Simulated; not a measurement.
# Barriers and T(E) in SiC/ZrN, part 5 of 5

Is SiC/ZrN a contact for electrons or for holes? The semiconductor is SiC zinc blende(111), undoped, with its far face capped by hydrogen, and the metal is ZrN rock salt(111), in direct contact. After relaxation the nearest pair at the metal is N–Si at 1.75 Å, along the normal. The common net has a side of 3.097 Å, which strains the semiconductor by +0.0 % and the metal by -4.8 %, against typed lattice constants near PBE's. The first steps treat the bulk crystals alone.

PBE DFT, plane waves, PAW files (the session's first sound run).

So far. Step 7 (The contact's transmission, atomic planes in the …): The semiconductor's channels close between -0.75 and +0.70 eV. In the worse lead the potential repeats within 22 meV, which the program lets pass.

## Step 9: A check of the settings

This step: PBE DFT, plane waves, PAW files; ballistic transmission by layer matching between semi-infinite leads; changed: output.transmission.kmesh = [9, 9], output.transmission.leads = null.

System of this step: SiC/ZrN. The cell holds 45 atoms: 13 C, 13 Si, 9 N, 9 Zr and 1 H. Cell: a = 3.097 Å, b = 3.097 Å, c = 84.977 Å, α = 90.0°, β = 90.0°, γ = 120.0°. Regions: left electrode, 20 atoms (10 C and 10 Si); barrier, 6 atoms (3 C and 3 Si); right electrode, 18 atoms (9 N and 9 Zr). Vacuum lies along c.

This run repeats an earlier one, its twin (the mis run, 6 atomic planes between the electrodes), with two settings changed (output.transmission.kmesh, output.transmission.leads; files written aside). It is meant to test whether the mesh across the current is converged and whether the program finds a usable lead, or takes the one named. Where the input is shown as a difference, that is against the step before, not the twin.

Contents of input.yaml:

```yaml
crystal:
  lattice:
    - [3.097, 0.0, 0.0]
    - [-1.5485, 2.6820806755, 0.0]
    - [0.0, 0.0, 84.9772554298]
  atoms:
    - { symbol: C, position: [0.66666667, 0.33333333, 0.1776946069] }
    - { symbol: Si, position: [0.0, 0.0, 0.1851331778] }
    - { symbol: C, position: [0.0, 0.0, 0.2074516568] }
    - { symbol: Si, position: [0.33333333, 0.66666667, 0.2148902277] }
    - { symbol: C, position: [0.33333333, 0.66666667, 0.2372087067] }
    - { symbol: Si, position: [0.66666667, 0.33333333, 0.2446472776] }
    - { symbol: C, position: [0.66666667, 0.33333333, 0.2669657566] }
    - { symbol: Si, position: [0.0, 0.0, 0.2744043275] }
    - { symbol: C, position: [0.0, 0.0, 0.2967228065] }
    - { symbol: Si, position: [0.33333333, 0.66666667, 0.3041613774] }
    - { symbol: C, position: [0.33333333, 0.66666667, 0.3264798564] }
    - { symbol: Si, position: [0.66666667, 0.33333333, 0.3339184273] }
    - { symbol: C, position: [0.66666667, 0.33333333, 0.3562369064] }
    - { symbol: Si, position: [0.0, 0.0, 0.3636754772] }
    - { symbol: C, position: [0.0, 0.0, 0.3859939563] }
    - { symbol: Si, position: [0.33333333, 0.66666667, 0.3934325271] }
    - { symbol: C, position: [0.33333333, 0.66666667, 0.4157510062] }
    - { symbol: Si, position: [0.66666667, 0.33333333, 0.423189577] }
    - { symbol: C, position: [0.66666667, 0.33333333, 0.4455020334] }
    - { symbol: Si, position: [0.0, 0.0, 0.4529427314] }
    - { symbol: C, position: [0.0, 0.0, 0.4752586144] }
    - { symbol: Si, position: [0.33333333, 0.66666667, 0.4826964006] }
    - { symbol: C, position: [0.33333333, 0.66666667, 0.5050131246] }
    - { symbol: Si, position: [0.66666667, 0.33333333, 0.5124542416] }
    - { symbol: C, position: [0.66666667, 0.33333333, 0.5347889162] }
    - { symbol: Si, position: [0.0, 0.0, 0.5421230024] }
    - { symbol: "N", position: [0.0, 0.0, 0.5627518991] }
    - { symbol: Zr, position: [0.33333333, 0.66666667, 0.5771223087] }
    - { symbol: "N", position: [0.66666667, 0.33333333, 0.5918865717] }
    - { symbol: Zr, position: [0.0, 0.0, 0.6081108025] }
    - { symbol: "N", position: [0.33333333, 0.66666667, 0.6243350333] }
    - { symbol: Zr, position: [0.66666667, 0.33333333, 0.6405592641] }
    - { symbol: "N", position: [0.0, 0.0, 0.6567834948] }
    - { symbol: Zr, position: [0.33333333, 0.66666667, 0.6730077256] }
    - { symbol: "N", position: [0.66666667, 0.33333333, 0.6892319564] }
    - { symbol: Zr, position: [0.0, 0.0, 0.7054561871] }
    - { symbol: "N", position: [0.33333333, 0.66666667, 0.7216804179] }
    - { symbol: Zr, position: [0.66666667, 0.33333333, 0.7379046487] }
    - { symbol: "N", position: [0.0, 0.0, 0.7541288795] }
    - { symbol: Zr, position: [0.33333333, 0.66666667, 0.7703531102] }
    - { symbol: "N", position: [0.66666667, 0.33333333, 0.786577341] }
    - { symbol: Zr, position: [0.0, 0.0, 0.8028015718] }
    - { symbol: "N", position: [0.33333333, 0.66666667, 0.8190258026] }
    - { symbol: Zr, position: [0.66666667, 0.33333333, 0.8352500333] }
    - { symbol: H, position: [0.66666667, 0.33333333, 0.1647499667] }
kpoints:
  mp_grid: { grid: [12, 12, 1] }
scf:
  occupations: { method: fermi_dirac, width: 0.1 }
  max_iter: 150
hamiltonian:
  xc: pbe
efield:
  axis: 3
  dipole_correction: true
output:
  transmission: { kmesh: [9, 9], e_range: [-2.5, 2.5], de: 0.05 }
  dos: { projected: true, e_range: [-6, 5], de: 0.05 }
  write_potential: true
  write_density: true
  volumetric_format: npy
```

Started as:

```console
$ dft run input.yaml --threads 4 --pin off --max-ram 12288MiB --backend cpu --events-out ev --progress --plain --runs-dir out
```

Numbers of over 12 decimals in the logs are rounded to 6 here.

Output:

```text
[...]
Crystal: 45 atoms, lattice volume = 705.855 Å³
Basis set: ecut = 420 eV, 13747 PW (Γ)
Bands: 174, of which v1, the nominal top of the filled ones, is band 129 counted from 1 (128 counted from 0)
Symmetry: 6 space group operations
[...]
k-points: 19 of 144 (time reversal used)
[...]
SCF iter   1: F=—  HF=-52687.815317 eV  |F-HF|=—  |Δ(HF+E_count)|=         —  Δρ=9.52e-3  dr2=9.15e1  ethr=1.77e-3  p=-0.110 e·Å  D=-2.82e-2 V/Å  ΔV_dip=2.40 eV  dr2_dipole=2.26e1  V_vac-E_F(+/−)=5.60/3.20 eV  ⟨swp⟩=8.7  Hψ=17502  notcnv=0  defer=217
[...]
SCF iter  18: F=-52687.339222 eV  HF=-52687.339222 eV  |F-HF|=1.04e-8  |Δ(HF+E_count)|=   1.09e-8  Δρ=1.17e-6  dr2=2.17e-8  ethr=3.88e-11  p=-0.045 e·Å  D=-1.15e-2 V/Å  ΔV_dip=0.98 eV  dr2_dipole=2.26e-9  V_vac-E_F(+/−)=4.50/3.52 eV  ⟨swp⟩=32.4  Hψ=15154  notcnv=0
[...]
SCF 1 converged in 18 iterations: F = -52687.339222 eV  dr2 = 2.17e-8
[...]
transmission: 213 of 2112 steps passed
transmission: 423 of 2112 steps passed
[...]
transmission: 2112 of 2112 steps passed
[...]
SCF converged after 18 iterations
Free energy (F): -52687.339222 eV
[...]
Internal energy: -52687.114661 eV  (E = F + TS)
E sigma→0 (E₀):  -52687.226942 eV
Entropy (-TS):   -0.224561 eV (-4.990 meV/atom)
Fermi energy:    8.012287 eV
Dipole field:    D = -0.011469 V/Å  (p = -0.044737 e·Å, saw-weighted, corrected)
Work function:   Φ+ = 4.4948 eV   Φ− = 3.5203 eV
[...]
--- Band table (eV; the first three rows and the last of 19) ---
  k-point 0: bands = [... 125 lower, 7.3769, 7.4510, 7.7719, 8.0450, 8.0450, 8.2304, 8.2907, 8.2907, ... 41 higher]
  k-point 1: bands = [... 125 lower, 7.3078, 7.4625, 7.6645, 7.9287, 8.1379, 8.2239, 8.3076, 8.4524, ... 41 higher]
  k-point 2: bands = [... 125 lower, 7.0605, 7.1090, 7.4166, 7.8232, 8.0458, 8.3638, 8.5493, 8.7649, ... 41 higher]
  k-point 18: bands = [... 125 lower, 7.9870, 8.9702, 9.0169, 9.0183, 9.1152, 9.1591, 9.1592, 9.4610, ... 41 higher]
--- Transmission ---
  basis      : 73 plane waves across, 130 finite elements along
  points     : 12, standing for a mesh of 9 x 9
[...]
channels       : 0.000000e0 a spin
[...]
slowest decay  : 0.1809 /Å at (0.0000, 0.0000)
[...]
channels       : 1.222222e0 a spin
[...]
slowest decay  : 0.4534 /Å at (0.3333, 0.3333)
  junction   : crystal 0 to crystal 1, 31.54 to 59.77 Å
    transmission   : 0.000000e0 a spin
[...]
junction   : crystal 0 to crystal 0, 31.54 to 113.98 Å
    transmission   : 0.000000e0 a spin
[...]
junction   : crystal 1 to crystal 0, 62.53 to 113.98 Å
    transmission   : 0.000000e0 a spin
[...]
junction   : crystal 1 to crystal 1, 62.53 to 144.75 Å
    transmission   : 1.100396e-29 a spin
[...]
```

It took 5.2 min on 4 threads of Arm Neoverse V1, shared host; peak memory 4.2 GiB; 20 min of CPU time.

This number moved little. The mean transmission between -2.50 and +2.50 eV is 0.0689 against 0.0683 in the twin: no change within 1 %.

Side by side:

```tsv
quantity	this run	sound run	difference
channels of the upper lead	1.2222	1.1296	0.0926
```

One result that differs is the channels of the upper lead, 1.22 against 1.13.

## Step 10: Outcome

```json
{
  "valence edge of the semiconductor lead against the Fermi level, 6 planes": "-0.70 eV",
  "conduction edge of the semiconductor lead against the Fermi level, 6 planes": "+0.70 eV",
  "valence edge of the semiconductor lead against the Fermi level, 10 planes": "-0.70 eV",
  "conduction edge of the semiconductor lead against the Fermi level, 10 planes": "+0.70 eV",
  "valence edge of the semiconductor lead against the Fermi level, 14 planes": "-0.75 eV",
  "conduction edge of the semiconductor lead against the Fermi level, 14 planes": "+0.70 eV"
}
```

In words: The metal's Fermi level lies in the gap of the semiconductor, 0.70 eV under the first conduction channel and 0.70 eV over the last valence one, as read in the lead, away from the contact; bands can bend on the way there. The edges are read from the typed mesh and energy grid, to 0.05 eV at best. Adding 8 atomic planes to the layer under the metal moves the conduction edge by +0.00 eV, about one grid step or less. The semiconductor is undoped and only a few nanometres thick, with its far face capped by hydrogen. A semilocal functional narrows gaps, and the two barriers add up to the gap, so their sum is too small. No spin-orbit coupling, phonons, disorder or image charges enter; the interfaces are ordered, one cell wide and lattice-matched by strain. Semilocal gaps are too small, which can bring a band edge of the barrier nearer to the Fermi level than it is.

[Logs are printed without paths, hosts, clocks, repeated set-up lines and the standing remarks that a program may print on its own settings, such as how far it seeks lower states.]

[Hosts, paths, dates, database ids (printed as entryN), source tags and the programs' standing remarks are cut or masked in the printed files.]
